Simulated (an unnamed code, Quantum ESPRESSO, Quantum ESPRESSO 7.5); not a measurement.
**Work function of Li(110), 5 layers, one monolayer of Cl on hollow sites**

How much energy does it take to lift an electron out of Li(110), 5 layers, one monolayer of Cl on hollow sites, and how far do the settings matter?

Program: Quantum ESPRESSO 7.5. Level of theory: plane-wave DFT, PBE, GBRV ultrasoft pseudopotentials (geometry and cross-check by the unnamed code with PAW datasets; geometry under PBE). Results are calculated unless marked as measured.

Report form: the programs' logs are mostly left out.

## 1. Set-up

The cell holds 6 atoms: 5 Li and 1 Cl. Its edges and angles: a = 3.022 Å, b = 3.022 Å, c = 28.871 Å, α = 90.0°, β = 90.0°, γ = 70.5°. It derives from Li. Vacuum lies along c.

## 2. Relaxation with the unnamed code

A relaxation in the unnamed code fixes the structure of this slab for the runs on it.

input.yaml

```yaml
crystal:
  lattice:
    - [2.4678026663, -1.745, 0.0]
    - [2.4678026663, 1.745, 0.0]
    - [0.0, 0.0, 28.8712106654]
  atoms:
    - { symbol: Li, position: [0.0, 0.0, 0.2874836146] }
    - { symbol: Li, position: [0.5, 0.5, 0.3729598593] }
    - { symbol: Li, position: [0.0, 0.0, 0.4584361039] }
    - { symbol: Li, position: [0.5, 0.5, 0.5439123486] }
    - { symbol: Li, position: [0.0, 0.0, 0.6293885932] }
    - { symbol: Cl, position: [0.34, 0.34, 0.6838678806] }
kpoints:
  mp_grid: { grid: [8, 8, 1] }
hamiltonian:
  xc: pbe
scf:
  occupations: { method: fermi_dirac, width: 0.1 }
  convergence: { dr2_threshold: 1.0e-08 }
efield:
  axis: 3
  dipole_correction: true
  ramp_position: 0.97
  ramp_width: 0.04
relax:
  f_tol: 0.01
  constraints: [{ sites: [0, 1, 2] }]
output:
  write_potential: true
  write_density: true
  volumetric_format: npy
```

The run is started by

```bash
$ dft run input.yaml --threads 2 --pin off --max-ram 4096MiB --backend cpu --events-out ev --progress --plain --runs-dir out
```

Wall time 33 s (2 threads of Intel Xeon 6975P-C (Granite Rapids), shared host); peak memory 0.51 GiB; 62 s of CPU time.

The steps of the relaxation:

| step | energy less that of the first step (eV) | largest force component (eV/Å) |
| --- | --- | --- |
| 1 | 0.0000 | 1.2329 |
| 2 | -0.2919 | 0.7594 |
| 3 | -0.4112 | 0.1398 |
| 4 | -0.4179 | 0.0241 |
| 5 | -0.4205 | 0.0176 |
| 6 | -0.4249 | 0.0608 |
| 7 | -0.4289 | 0.0454 |
| 8 | -0.4360 | 0.0263 |
| 9 | -0.4387 | 0.0433 |
| 10 | -0.4392 | 0.0162 |
| 11 | -0.4392 | 0.0049 |

The atoms that moved most (Å):

| atom | dx | dy | dz | length |
| --- | --- | --- | --- | --- |
| Cl6 | 0.347 | 0.000 | -1.191 | 1.241 |
| Li5 | 0.133 | 0.000 | -0.553 | 0.569 |
| Li4 | -0.219 | 0.000 | -0.216 | 0.308 |

The relaxation lowers the energy by 73 meV an atom. Held were the atoms numbered 1, 2 and 3; the forces quoted are those on the free ones.

Read from the output:

| Property | Result |
| --- | --- |
| free energy | -2104.7649 eV |
| energy at zero smearing | -2104.7251 eV |
| smearing term TS | 0.07964 eV |
| Fermi energy | -1.713 eV |
| symmetry operations | 2 |
| work function of the upper face | 6.110 eV |
| work function of the lower face | 3.281 eV |
| dipole along the normal | -0.1347 e·Å |

## 3. Ground state

A dipole correction (tefield, dipfield, eamp = 0) lets each face keep its own vacuum level; its ramp sits in the vacuum at emaxpos, and symmetry is switched off.

Level of this step: plane-wave DFT, PBE, GBRV ultrasoft pseudopotentials (Quantum ESPRESSO 7.5).

scf.in

```
&control
  prefix = 'scf'
  outdir = './out'
  pseudo_dir = './pseudo'
  calculation = 'scf'
  tprnfor = .true.
  tefield = .true.
  dipfield = .true.
/
&system
  ibrav = 0
  nat = 6
  ntyp = 2
  ecutwfc = 40
  ecutrho = 200
  occupations = 'smearing'
  smearing = 'mv'
  degauss = 0.02
  edir = 3
  emaxpos = 0.97
  eopreg = 0.04
  eamp = 0.0
/
&electrons
  conv_thr = 1e-07
  mixing_beta = 0.4
  electron_maxstep = 120
  mixing_mode = 'local-TF'
/
ATOMIC_SPECIES
  Li  6.9400  li_pbe_v1.4.uspp.F.UPF
  Cl  35.4500  cl_pbe_v1.4.uspp.F.UPF
CELL_PARAMETERS angstrom
  2.46780266630000 -1.74500000000000 0.00000000000000
  2.46780266630000 1.74500000000000 0.00000000000000
  0.00000000000000 0.00000000000000 28.87121066540000
ATOMIC_POSITIONS crystal
  Li  0.000000000000 0.000000000000 0.287483614600
  Li  0.500000000000 0.500000000000 0.372959859300
  Li  0.000000000000 0.000000000000 0.458436103900
  Li  0.455570598614 0.455570598614 0.536430980320
  Li  0.026980371016 0.026980371016 0.610224716069
  Cl  0.410373611458 0.410373611458 0.642609748650
K_POINTS automatic
  8 8 1 0 0 0
```

The run is started by

```bash
$ OMP_NUM_THREADS=1 mpirun -n 2 pw.x -nk 2 -in scf.in > scf.out
```

Read from the output:

```
free energy             : -1439.2579 eV
Fermi energy            : -1.736 eV
dipole along the normal : -0.1372 e·Å
```

The run needed 56 iterations to bring the estimated error under 1e-07 Ry; the largest force on any atom, held or free, is 0.10 eV/Å.

## 4. Potential by pp.x

plot_num = 11 writes the bare and Hartree potential. It leaves out exchange and correlation, which fade slowly, so it flattens close to the surface.

pot.in

```
&inputpp
  prefix = 'scf'
  outdir = './out'
  filplot = 'pot.dat'
  plot_num = 11
/
```

The run is started by

```bash
$ OMP_NUM_THREADS=1 mpirun -n 2 pp.x -in pot.in > pot.out
```

Numbers from this step:

```
work function of the upper face                                       : 6.120 eV
slope of the potential above                                          : 5.03e-6 eV/Å
upper vacuum line continued to the top atoms, over the Fermi level    : 6.120 eV
work function of the lower face                                       : 3.236 eV
slope of the potential below                                          : -8.57e-4 eV/Å
lower vacuum line continued to the bottom atoms, over the Fermi level : 3.231 eV
```

The potential energy, planar mean oscillates, so the rows of the table below give means over windows of 1 Å about each position, cut where the curve ends. Its maxima inside the range that stand out by 2 % of the span (Å: eV): 9.5: 1.84, 12.0: 1.91, 14.4: 1.54, 16.6: 0.639, 27.8: 6.12. Its minima: 8.2: -2.74, 10.7: -2.44, 13.3: -2.38, 15.6: -2.40, 18.5: -15.5.

Electrostatic potential energy of an electron, with the sawtooth; zero at the Fermi level. The potential energy, planar mean by z; means over each step:

z (Å), potential energy, planar mean (eV) and a bar from the least value:
```
        0        3.5 ########################
        1        3.2 ########################
        2        3.2 ########################
        3        3.2 ########################
        4        3.2 ########################
        5        3.2 #######################
        6        3.0 #######################
        7        1.8 ####################
        8       -1.8 ############
        9        0.2 #################
       10        0.4 #################
       11       -1.5 #############
       12        1.5 ####################
       13       -1.5 #############
       14        0.3 #################
       15       -0.5 ###############
       16       -1.1 ##############
       17       -0.2 ################
       18       -7.3 
       19       -5.5 ####
       20        5.5 #############################
       21        6.1 ##############################
       22        6.1 ##############################
       23        6.1 ##############################
       24        6.1 ##############################
       25        6.1 ##############################
       26        6.1 ##############################
       27        6.1 ##############################
       28        5.8 #############################
```

Electrostatic potential energy in the ca plane at fractional y = 0.456, with atoms of Li and Cl within 0.2 Å of it. With pseudopotentials it is smooth inside the atoms' cores, unlike the true potential.

Ten even steps from '0' (-23 eV) to '9' (6 eV), each cell a mean:
```
87788888888888888888888999999999999999999999
76667888888888777788888889999999999999999999
53247888888876445788875347999999999999999999
42226888888875223678850003899999999999999999
52246888888874222678830000799999999999999999
75567888888876435788840002899999999999999999
87788888888887767788874236999999999999999999
88888888888888888888888889999999999999999999
```
Columns run along c (16.0 Å, from fractional 0.35 to 0.90 of the cell; values clipped at the 3rd and 97th percentile), rows up along a (3.0 Å). Atoms in or near the plane, at fractional coordinates: Li at (0.37, 0.50), Li at (0.54, 0.46), Cl at (0.64, 0.41).

The vacuum is flat to 0.9 meV/Å, so its level is well defined. Inside the slab the curve depends on the local part of the pseudopotentials; only the vacuum level has a meaning of its own.

## 5. Planar and running averages

average.x takes the planar mean and smooths it over a window of one repeat.

avg.in

```
1
pot.dat
1.0
468
3
4.6634711690
```

The run is started by

```bash
$ OMP_NUM_THREADS=1 average.x < avg.in > avg.out
```

Read from the output:

| Property | Result |
| --- | --- |
| average.x's running mean inside the slab, on the run's own zero | -1.875 eV |
| mean potential by an exact Fourier window inside the slab, on the run's own zero | -1.874 eV |

The potential energy (planar mean) oscillates, so the rows of the table below give means over windows of 2.44 Å about each position, cut where the curve ends. Its maxima inside the range that stand out by 2 % of the span (Å: eV): 9.5: 1.85, 12.0: 1.90, 14.4: 1.55, 16.7: 0.644, 27.9: 6.13. Its minima: 8.2: -2.74, 10.7: -2.44, 13.3: -2.39, 15.5: -2.40, 18.5: -15.7.

Electrostatic potential energy of an electron, with the sawtooth; zero at the Fermi level; window 2.4678 Å. The potential energy by z; means over each step:

| z (Å) | planar mean (eV) | running mean (eV) |
| --- | --- | --- |
| 1.22 | 3.28 | 3.48 |
| 3.66 | 3.23 | 3.22 |
| 6.10 | 2.72 | 2.37 |
| 8.54 | -0.434 | -0.263 |
| 10.98 | -0.180 | -0.156 |
| 13.42 | -0.231 | -0.274 |
| 15.86 | -0.629 | -0.735 |
| 18.30 | -5.37 | -4.01 |
| 20.74 | 5.90 | 4.85 |
| 23.18 | 6.12 | 6.12 |
| 25.62 | 6.12 | 6.12 |
| 28.06 | 5.71 | 5.45 |

Where the running mean is not flat inside, average.x's window, rounded to the grid, doesn't match the spacings there.

## 6. Valence density

The density shows how far the electrons spill into the vacuum.

rho.in

```
&inputpp
  prefix = 'scf'
  outdir = './out'
  filplot = 'rho.dat'
  plot_num = 0
/
```

The run is started by

```bash
$ OMP_NUM_THREADS=1 mpirun -n 2 pp.x -in rho.in > rho.out
```

This step gave:

```
electrons by integration : 22.00 e
```

The valence density, planar mean oscillates, so the rows of the table below give means over windows of 1 Å about each position, cut where the curve ends. Its maxima inside the range that stand out by 2 % of the span (Å: e/Å³): 8.3: 0.521, 10.7: 0.514, 13.3: 0.506, 15.5: 0.528, 17.7: 0.680, 18.4: 0.584. Its minima: 9.9: 0.0504, 12.2: 0.0514, 14.1: 0.0564, 16.5: 0.0424, 18.0: 0.516.

Mean over planes. Valence density, planar mean against z; means over each step:

| z (Å) | valence density, planar mean (e/Å³) |
| --- | --- |
| 3 | 1.6e-5 |
| 4 | 1.1e-4 |
| 5 | 7.6e-4 |
| 6 | 0.00454 |
| 7 | 0.0189 |
| 8 | 0.231 |
| 9 | 0.0915 |
| 10 | 0.0710 |
| 11 | 0.252 |
| 12 | 0.0519 |
| 13 | 0.252 |
| 14 | 0.0772 |
| 15 | 0.178 |
| 16 | 0.157 |
| 17 | 0.137 |
| 18 | 0.577 |
| 19 | 0.415 |
| 20 | 0.0384 |
| 21 | 0.00119 |
| 22 | 3.9e-5 |

Valence density in the ca plane at fractional y = 0.456, with atoms of Li and Cl within 0.2 Å of it. It is the smooth field of the valence electrons, not physical close to the nuclei.

Ten steps, logarithmic in the rise over the least value, from '0' (0.00 × 1e0 e/Å³) to '9' (8.61 × 1e0 e/Å³), each cell a mean:
```
00001111001111110000112211000000000000000000
11111111011111110001123332100000000000000000
15621111001111342001235554200000000000000000
28951011100012795111356665310000000000000000
26731011100013896111356256410000000000000000
11211111111111342011356665310000000000000000
00111111111111111011245554210000000000000000
01111111001111110001123332100000000000000000
```
Columns run along c (16.0 Å, from fractional 0.35 to 0.90 of the cell), rows up along a (3.0 Å). Atoms in or near the plane, at fractional coordinates: Li at (0.37, 0.50), Li at (0.54, 0.46), Cl at (0.64, 0.41).

The density integrates to 22.000 electrons, as the 22 of the input ask.

## 7. Projections on atomic orbitals

Projections on atomic orbitals tell which layers and orbitals hold the states near the zero of energy.

pdos.in

```
&projwfc
  prefix = 'scf'
  outdir = './out'
  filpdos = 'pdos'
  Emin = -9.736
  Emax = 2.264
  DeltaE = 0.1
  ngauss = 0
  degauss = 0.01
/
```

The run is started by

```bash
$ OMP_NUM_THREADS=1 mpirun -n 2 projwfc.x -in pdos.in > pdos.out
```

Read from the output:

```
spilling of the projection : 0.0016
```

Projected DOS an atom over height of the atomic layer and energy from the Fermi level. Columns are the atomic layers from the bottom up.

Values in states/eV, 22 rows by 6 columns, each cell a mean:
```
0.54 0.41 0.44 0.38 0.08 0.06
0.65 0.43 0.35 0.46 0.09 0.09
0.76 0.43 0.46 0.48 0.09 0.06
0.74 0.55 0.49 0.51 0.08 0.07
0.35 0.33 0.33 0.35 0.05 0.13
0.47 0.44 0.44 0.39 0.06 0.52
0.34 0.37 0.39 0.26 0.08 1.00
0.26 0.28 0.29 0.21 0.08 1.01
0.19 0.22 0.20 0.14 0.06 0.68
0.22 0.30 0.26 0.19 0.08 1.28
0.10 0.16 0.14 0.12 0.18 1.83
0.02 0.03 0.03 0.11 0.28 2.06
0.00 0.00 0.01 0.08 0.27 1.18
0.00 0.00 0.01 0.06 0.22 0.96
0.00 0.00 0.00 0.01 0.24 1.26
0.00 0.00 0.00 0.00 0.04 0.21
0.00 0.00 0.00 0.00 0.00 0.00
0.00 0.00 0.00 0.00 0.00 0.00
0.00 0.00 0.00 0.00 0.00 0.00
0.00 0.00 0.00 0.00 0.00 0.00
0.00 0.00 0.00 0.00 0.00 0.00
0.00 0.00 0.00 0.00 0.00 0.00
```
Columns: height of the atomic layer (Å) from 8.3 to 18.6 (not evenly spaced); rows upwards: energy from the Fermi level (eV) from -8.00 to 1.50.

The atomic orbitals miss 0.2 % of the occupied states; for empty states the projections can miss much more.

## 8. Self-consistent run: open boundaries by the effective screening medium

The effective screening medium with bc1 puts vacuum on both sides and removes the images along the normal. The slab must sit about z = 0, symmetry is kept, and the .esm1 file holds the planar potential.

esm.in

```
&control
  prefix = 'esm'
  outdir = './out'
  pseudo_dir = './pseudo'
  calculation = 'scf'
  tprnfor = .true.
/
&system
  ibrav = 0
  nat = 6
  ntyp = 2
  ecutwfc = 40
  ecutrho = 200
  occupations = 'smearing'
  smearing = 'mv'
  degauss = 0.02
  assume_isolated = 'esm'
  esm_bc = 'bc1'
/
&electrons
  conv_thr = 1e-07
  mixing_beta = 0.4
  electron_maxstep = 120
  mixing_mode = 'local-TF'
/
ATOMIC_SPECIES
  Li  6.9400  li_pbe_v1.4.uspp.F.UPF
  Cl  35.4500  cl_pbe_v1.4.uspp.F.UPF
CELL_PARAMETERS angstrom
  2.46780266630000 -1.74500000000000 0.00000000000000
  2.46780266630000 1.74500000000000 0.00000000000000
  0.00000000000000 0.00000000000000 28.87121066540000
ATOMIC_POSITIONS crystal
  Li  0.000000000000 0.000000000000 -0.177563067025
  Li  0.500000000000 0.500000000000 -0.092086822325
  Li  0.000000000000 0.000000000000 -0.006610577725
  Li  0.455570598614 0.455570598614 0.071384298695
  Li  0.026980371016 0.026980371016 0.145178034444
  Cl  0.410373611458 0.410373611458 0.177563067025
K_POINTS automatic
  8 8 1 0 0 0
```

The run is started by

```bash
$ OMP_NUM_THREADS=1 mpirun -n 2 pw.x -nk 2 -in esm.in > esm.out
```

Numbers from this step:

* Fermi energy: -4.679 eV
* vacuum line at the lower end of the cell, over the Fermi level: 3.235 eV
* vacuum line at the upper end of the cell, over the Fermi level: 6.124 eV

The potential energy, planar mean oscillates, so the rows of the table below give means over windows of 2.31 Å about each position, cut where the curve ends. Its maxima inside the range that stand out by 2 % of the span (Å: eV): -3.9: 1.85, -1.4: 1.90, 0.9: 1.55, 3.2: 0.647. Its minima: -5.2: -2.75, -2.7: -2.45, -0.2: -2.38, 2.2: -2.39, 5.1: -15.7.

Electrostatic potential energy of an electron; zero at the Fermi level. The potential energy, planar mean by z; means over each step:

z (Å), potential energy, planar mean (eV) and a bar from the least value:
```
   -13.29        3.2 ######################
   -10.97        3.2 ######################
    -8.66        3.2 ######################
    -6.35        1.0 ################
    -4.04       -0.1 #############
    -1.73        0.0 #############
     0.58       -0.4 ############
     2.89       -0.8 ###########
     5.20       -5.0 
     7.51        6.0 ##############################
     9.82        6.1 ##############################
    12.13        6.1 ##############################
```

The vacuum levels are read from the outermost 0.7 Å of the cell on either side.

The run needed 55 iterations to bring the estimated error under 1e-07 Ry; the largest force on any atom, held or free, is 0.10 eV/Å.

The upper level is 6.124 eV against 6.120 eV from the periodic run.

## 9. Self-consistent run: PBE, SSSP efficiency

The geometry stays; functional or pseudopotentials change.

Level of this step: plane-wave DFT, PBE, SSSP efficiency pseudopotentials (Quantum ESPRESSO 7.5).

sssp-pbe.in, as its differences from the input of step 8:

```diff
@@ -1,3 +1,3 @@
 &control
-  prefix = 'esm'
+  prefix = 'sssp-pbe'
   outdir = './out'
@@ -11,4 +11,4 @@
   ntyp = 2
-  ecutwfc = 40
-  ecutrho = 200
+  ecutwfc = 45
+  ecutrho = 360
   occupations = 'smearing'
```

The run is started by

```bash
$ OMP_NUM_THREADS=1 mpirun -n 2 pw.x -nk 2 -in sssp-pbe.in > sssp-pbe.out
```

Numbers from this step:

- free energy: -1439.2585 eV
- Fermi energy: -4.678 eV
- vacuum line at the lower end of the cell, over the Fermi level: 3.242 eV
- vacuum line at the upper end of the cell, over the Fermi level: 6.115 eV

The potential energy, planar mean oscillates, so the rows of the table below give means over windows of 2.4 Å about each position, cut where the curve ends. Its maxima inside the range that stand out by 2 % of the span (Å: eV): -3.9: 1.85, -1.4: 1.90, 1.0: 1.55, 3.2: 0.632. Its minima: -5.2: -2.74, -2.6: -2.44, -0.2: -2.39, 2.2: -2.41, 5.1: -15.6.

Electrostatic potential energy of an electron; zero at the Fermi level. Table of potential energy, planar mean by z; means over each step:

z (Å), potential energy, planar mean (eV) and a bar from the least value:
```
   -13.24        3.2 ###################
   -10.84        3.2 ###################
    -8.44        3.2 ##################
    -6.04        0.3 #######
    -3.64       -0.1 ######
    -1.24       -0.1 ######
     1.16       -0.5 ####
     3.56       -1.5 
     5.96       -1.5 
     8.36        6.1 ##############################
    10.76        6.1 ##############################
    13.16        6.1 ##############################
```

The upper face goes from 6.124 eV (PBE, GBRV) to 6.115 eV, a change of -0.009 eV; the files are those of the first run, so only the cutoffs change.

## 10. SCF with pw.x: PBEsol, GBRV ultrasoft

Level of this step: plane-wave DFT, PBEsol, GBRV ultrasoft pseudopotentials (Quantum ESPRESSO 7.5).

gbrv-pbesol.in, as its differences from the input of step 9:

```diff
@@ -1,3 +1,3 @@
 &control
-  prefix = 'sssp-pbe'
+  prefix = 'gbrv-pbesol'
   outdir = './out'
@@ -11,4 +11,4 @@
   ntyp = 2
-  ecutwfc = 45
-  ecutrho = 360
+  ecutwfc = 40
+  ecutrho = 200
   occupations = 'smearing'
@@ -26,4 +26,4 @@
 ATOMIC_SPECIES
-  Li  6.9400  li_pbe_v1.4.uspp.F.UPF
-  Cl  35.4500  cl_pbe_v1.4.uspp.F.UPF
+  Li  6.9400  li_pbesol_v1.4.uspp.F.UPF
+  Cl  35.4500  cl_pbesol_v1.4.uspp.F.UPF
 CELL_PARAMETERS angstrom
```

The run is started by

```bash
$ OMP_NUM_THREADS=1 mpirun -n 2 pw.x -nk 2 -in gbrv-pbesol.in > gbrv-pbesol.out
```

This step gave:

```
free energy                                                    : -1431.1941 eV
Fermi energy                                                   : -4.689 eV
vacuum line at the lower end of the cell, over the Fermi level : 3.264 eV
vacuum line at the upper end of the cell, over the Fermi level : 6.114 eV
```

The potential energy, planar mean oscillates, so the rows of the table below give means over windows of 2.31 Å about each position, cut where the curve ends. Its maxima inside the range that stand out by 2 % of the span (Å: eV): -3.9: 1.85, -1.4: 1.90, 0.9: 1.54, 3.2: 0.713. Its minima: -5.2: -2.86, -2.7: -2.52, -0.2: -2.45, 2.1: -2.45, 5.1: -15.8.

Electrostatic potential energy of an electron; zero at the Fermi level. Potential energy, planar mean against z; means over each step:

| z (Å) | potential energy, planar mean (eV) |
| --- | --- |
| -13.29 | 3.26 |
| -10.97 | 3.26 |
| -8.66 | 3.22 |
| -6.35 | 1.02 |
| -4.04 | -0.107 |
| -1.73 | -0.0396 |
| 0.58 | -0.393 |
| 2.89 | -0.806 |
| 5.20 | -5.02 |
| 7.51 | 6.02 |
| 9.82 | 6.11 |
| 12.13 | 6.11 |

The upper face goes from 6.124 eV (PBE, GBRV) to 6.114 eV, a change of -0.010 eV.

[end of part 1 of 2]

[Logs are printed without paths, hosts, clocks, repeated set-up lines and the standing remarks that a program may print on its own settings, such as how far it seeks lower states.]

[Hosts, paths, dates, database ids (printed as entryN), source tags and the programs' standing remarks are cut or masked in the printed files.]

[Maps of the electrostatic potential energy from the unnamed code leave out the sawtooth potential of an applied field or a dipole correction, so their vacuum need not be flat; planar profiles and work functions include it.]
